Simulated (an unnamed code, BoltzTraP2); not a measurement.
# Band extrema and thermoelectric coefficients of Ca2TeS (invented, started as alpha-NaFeO2), part 3 of 3

How do electrons and holes move in Ca2TeS (invented, started as alpha-NaFeO2)? Find the band edges, their curvature and the transport coefficients against doping.

unnamed code; DFT PBEsol, scalar-relativistic, plane waves, PAW.

So far. Step 7 (Curvature at the band edges): The refined gap is 1.163 eV, 37 meV under the value on the ground-state mesh, which misses an extremum. Spin–orbit coupling is left out, and with these heavy atoms it can move the edges and change the masses. Step 8 (Boltzmann transport at constant relaxation time): The thermal density-of-states mass of electrons, 1.00 mₑ, agrees with 0.97 mₑ from the curvature and the valley count.

## (9) BoltzTraP2 (continued)

Resolved: 1.6 or more steps of the interpolation mesh to the thermal or Fermi wavevector, and some 400 points in the thermal shell; interpolated between the rows of .condtens and .halltens to the stated doping; y agrees with x. Transport, by row:

```tsv
T (K)	doping (cm^-3, + holes)	mu - E_VBM (eV)	S x (uV/K)	S z (uV/K)	sigma/tau x (1/(Ω m s))	sigma/tau z (1/(Ω m s))	kappa_e/tau x (W/(m K s))	kappa_e/tau z (W/(m K s))	R_H xyz, B along z (cm³/C)	resolved by the mesh
300	-1.00e21	1.503	-32.5	-30	6.30e19	5.95e19	4.46e14	4.25e14	-0.0053	yes
300	-3.00e20	1.32	-63.4	-66.3	2.11e19	1.98e19	1.40e14	1.33e14	-0.0173	no
300	-1.00e20	1.234	-118.3	-121.4	7.35e18	6.82e18	4.65e13	4.27e13	-0.0523	no
300	-3.00e19	1.179	-202.8	-206.2	2.29e18	2.08e18	1.32e13	1.22e13	-0.172	no
300	-1.00e19	1.143	-291.5	-292.5	7.70e17	7.00e17	4.26e12	4.09e12	-0.515	no
300	-1.00e18	1.08	-487.9	-485.9	7.69e16	7.06e16	4.15e11	4.11e11	-5.17	no
300	1.00e18	0.081	486.9	476.3	5.81e16	2.78e16	3.15e11	1.43e11	9.7	yes
300	1.00e19	0.018	289.5	281.5	5.81e17	2.74e17	3.30e12	1.43e12	0.964	yes
300	3.00e19	-0.0176	201.3	193.7	1.70e18	7.95e17	1.05e13	4.31e12	0.322	yes
300	1.00e20	-0.0719	126.2	110.9	5.45e18	2.42e18	3.43e13	1.46e13	0.0968	yes
300	3.00e20	-0.1533	71.3	56	1.50e19	6.05e18	1.10e14	3.84e13	0.0318	yes
300	1.00e21	-0.2982	48.5	5.2	4.14e19	1.13e19	3.16e14	7.00e13	0.00945	yes
550	-1.00e21	1.498	-55.6	-55.7	6.21e19	5.88e19	7.80e14	7.44e14	-0.00532	yes
550	-3.00e20	1.309	-110.7	-111.8	2.05e19	1.94e19	2.36e14	2.22e14	-0.0176	yes
550	-1.00e20	1.211	-183.7	-185.9	7.12e18	6.66e18	7.65e13	7.13e13	-0.0525	yes
550	-3.00e19	1.136	-278.1	-280.8	2.18e18	2.02e18	2.24e13	2.09e13	-0.174	yes
550	-1.00e19	1.079	-370	-372.5	7.32e17	6.77e17	7.40e12	6.93e12	-0.522	yes
550	-1.00e18	0.9673	-567.2	-569.5	7.34e16	6.79e16	7.36e11	6.90e11	-5.22	yes
550	1.00e18	0.1955	573.4	553.1	5.41e16	2.34e16	5.73e11	1.93e11	9.67	yes
550	1.00e19	0.0841	376.5	356	5.38e17	2.32e17	5.76e12	1.92e12	0.966	yes
550	3.00e19	0.0272	285.3	264.1	1.60e18	6.82e17	1.74e13	5.72e12	0.322	yes
550	1.00e20	-0.0459	192.6	169.1	5.20e18	2.12e18	5.82e13	1.84e13	0.0963	yes
550	3.00e20	-0.137	122.4	92.7	1.47e19	5.36e18	1.75e14	4.80e13	0.0318	yes
550	1.00e21	-0.2867	72.7	15.9	4.15e19	1.01e19	5.22e14	9.38e13	0.00946	yes
800	-1.00e21	1.488	-79.2	-79.5	6.12e19	5.80e19	1.07e15	1.02e15	-0.00534	yes
800	-3.00e20	1.29	-147.9	-148.7	2.00e19	1.89e19	3.19e14	3.00e14	-0.0177	yes
800	-1.00e20	1.176	-228.7	-230.3	6.90e18	6.48e18	1.04e14	9.75e13	-0.0528	yes
800	-3.00e19	1.079	-327	-328.9	2.10e18	1.96e18	3.09e13	2.89e13	-0.176	yes
800	-1.00e19	0.9986	-420	-422	7.03e17	6.57e17	1.03e13	9.60e12	-0.527	yes
800	-1.00e18	0.838	-616.7	-619.2	7.05e16	6.58e16	1.11e12	9.90e11	-5.25	yes
800	1.00e18	0.3293	630	592.3	5.03e16	1.94e16	9.00e11	2.96e11	9.67	yes
800	1.00e19	0.169	434.2	398.3	5.01e17	1.92e17	7.80e12	1.86e12	0.969	yes
800	3.00e19	0.0897	341.5	305	1.49e18	5.65e17	2.34e13	5.50e12	0.323	yes
800	1.00e20	-0.0051	244.4	205.3	4.87e18	1.77e18	7.76e13	1.75e13	0.0966	yes
800	3.00e20	-0.1105	165.8	119.6	1.39e19	4.53e18	2.29e14	4.62e13	0.032	yes
800	1.00e21	-0.2707	100.2	31.6	4.02e19	8.94e18	6.91e14	1.06e14	0.00946	yes
```

Where its mesh resolves the carriers it lies within 5 µV/K of the own sums, in the mean over directions.

## (10) A request that does not fit

In this try the input is made faulty on purpose, to show what that does.

An input tried on the way.

This step: DFT PBEsol, scalar-relativistic, plane waves, PAW (unnamed code).

File input.yaml:

```yaml
crystal:
  lattice:
    - [2.099794409, 1.2123168673, 6.9344910641]
    - [-2.099794409, 1.2123168673, 6.9344910641]
    - [0.0, -2.4246337345, 6.9344910641]
  atoms:
    - { symbol: S, position: [1.0, 0.0, 0.0] }
    - { symbol: Te, position: [0.5, 0.5, 0.5] }
    - { symbol: Ca, position: [0.2585886154, 0.2585886154, 0.2585886154] }
    - { symbol: Ca, position: [0.7414113846, 0.7414113846, 0.7414113846] }
kpoints:
  mp_grid: { grid: [10, 10, 10] }
hamiltonian:
  xc: pbesol
scf:
  occupations: { method: fixed }
output:
  forces: true
  stress: true
  eigenvalues: true
phonons:
  method: dfpt
  qmesh: [2, 2, 2]
  carrier_mobility: {}
```

Command:

```bash
> dft run input.yaml --threads 2 --pin off --max-ram 5120MiB --backend cpu --events-out ev --progress --plain --runs-dir out
```

Numbers of over 12 decimals in the logs are rounded to 6 here.

What it wrote:

```text
Error: invalid value for `phonons.carrier_mobility`: set with method: dfpt — the carriers' mobility is built on the displaced supercells of the finite-displacement method alone, not yet on the responses; remove carrier_mobility or use method: fd, without the keys that are dfpt's alone (method's entry in the input reference names them)
```

It took 0.03 s on 2 threads of Arm Neoverse V1, shared host; peak memory 0.031 GiB.

The program refused the input before any cycle.

The program's message: “Error: invalid value for `phonons.carrier_mobility`: set with method: dfpt — the carriers' mobility is built on the displaced supercells of the finite-displacement method alone, not yet on the respons …”

The fault put into the input: carrier mobility asked with linear response; it is built on displaced supercells, so the method must be fd.

## (11) Another input tried, k-mesh 10×10×10

In this try the input is made faulty on purpose, to show what that does.

Edit input.yaml of step 10 so:

```diff
@@ -20,5 +20,2 @@
   eigenvalues: true
-phonons:
-  method: dfpt
-  qmesh: [2, 2, 2]
-  carrier_mobility: {}
+  eigenstates: { kpoints: [[0, 0, 0]], nscf_kmesh: { grid: [4, 4, 4] } }
```

What it wrote:

```text
Error: inconsistent input (output.eigenstates.nscf_kmesh, output.eigenstates.kpoints): are both given — the table is made on a mesh or at listed k-points; remove one
```

Wall time 0.13 s (2 threads); peak memory 0.088 GiB.

The program refused the input before any cycle.

The program's message: “Error: inconsistent input (output.eigenstates.nscf_kmesh, output.eigenstates.kpoints): are both given — the table is made on a mesh or at listed k-points; remove one”

The fault put into the input: a mesh and a list of points at once; the table takes one of them.

## (12) Results

| Item | Value |
| --- | --- |
| gap | 1.163 eV, indirect |
| valence-band maximum | Γ |
| conduction-band minimum | F |
| electron masses (mₑ) | 0.253, 0.283, 1.42 |
| electron valleys | 3 |
| hole masses along [100], from the top branch down (mₑ) | 0.714, 0.175 |
| hole masses along [001], from the top branch down (mₑ) | 0.878, 0.878 |
| Seebeck coefficient at 300 K, n-type 1e19 cm⁻³ (x, y, z) | -292, -292, -294 µV/K |
| Seebeck coefficient at 300 K, p-type 1e19 cm⁻³ (x, y, z) | 292, 292, 284 µV/K |

Ca2TeS (invented, started as alpha-NaFeO2) has an indirect gap of 1.16 eV at this level, from Γ to F, with conductivity masses of 0.37 mₑ (from the curvature) for electrons and 0.59 mₑ (thermal average) for holes. The conduction valley is strongly anisotropic: its heaviest mass is 5.6 times its lightest. The valence top is 2-fold degenerate, so holes have several branches whose masses depend on direction. At 1e20 cm⁻³ and 300 K the power factor over τ is larger for electrons, by a factor of 1.6; equal relaxation times are assumed, which favours heavy bands. At low doping and high temperature, carriers excited across this gap cut the Seebeck coefficient and raise the Lorenz number. BoltzTraP2 and the finer own interpolation differ by 2 µV/K in the median over 7 shared points, 5 at most. Between 1e17 and 1e18 cm⁻³ the Seebeck coefficient of holes falls by 198 µV/K, the (k/e) ln 10 = 198 µV/K a decade of a non-degenerate gas. The Lorenz number goes from 1.85 there (1.86 for one parabolic band at constant τ) to 2.37 at 1e21 cm⁻³, near the degenerate limit of 2.44, in 1e-8 V²/K². Semilocal functionals usually give gaps that are too small, and light masses that are too light along with them. Spin–orbit coupling is left out, which can shift and split bands of the heavier elements. The structure was built on a prototype and is not known to exist; its stability against other structures was not tested.

[Launcher and loader lines and one remark on files are left out of these logs.]

[Logs are printed without paths, hosts, clocks, repeated set-up lines and the standing remarks that a program may print on its own settings, such as how far it seeks lower states.]

[Hosts, paths, dates, database ids (printed as entryN), source tags and the programs' standing remarks are cut or masked in the printed files.]
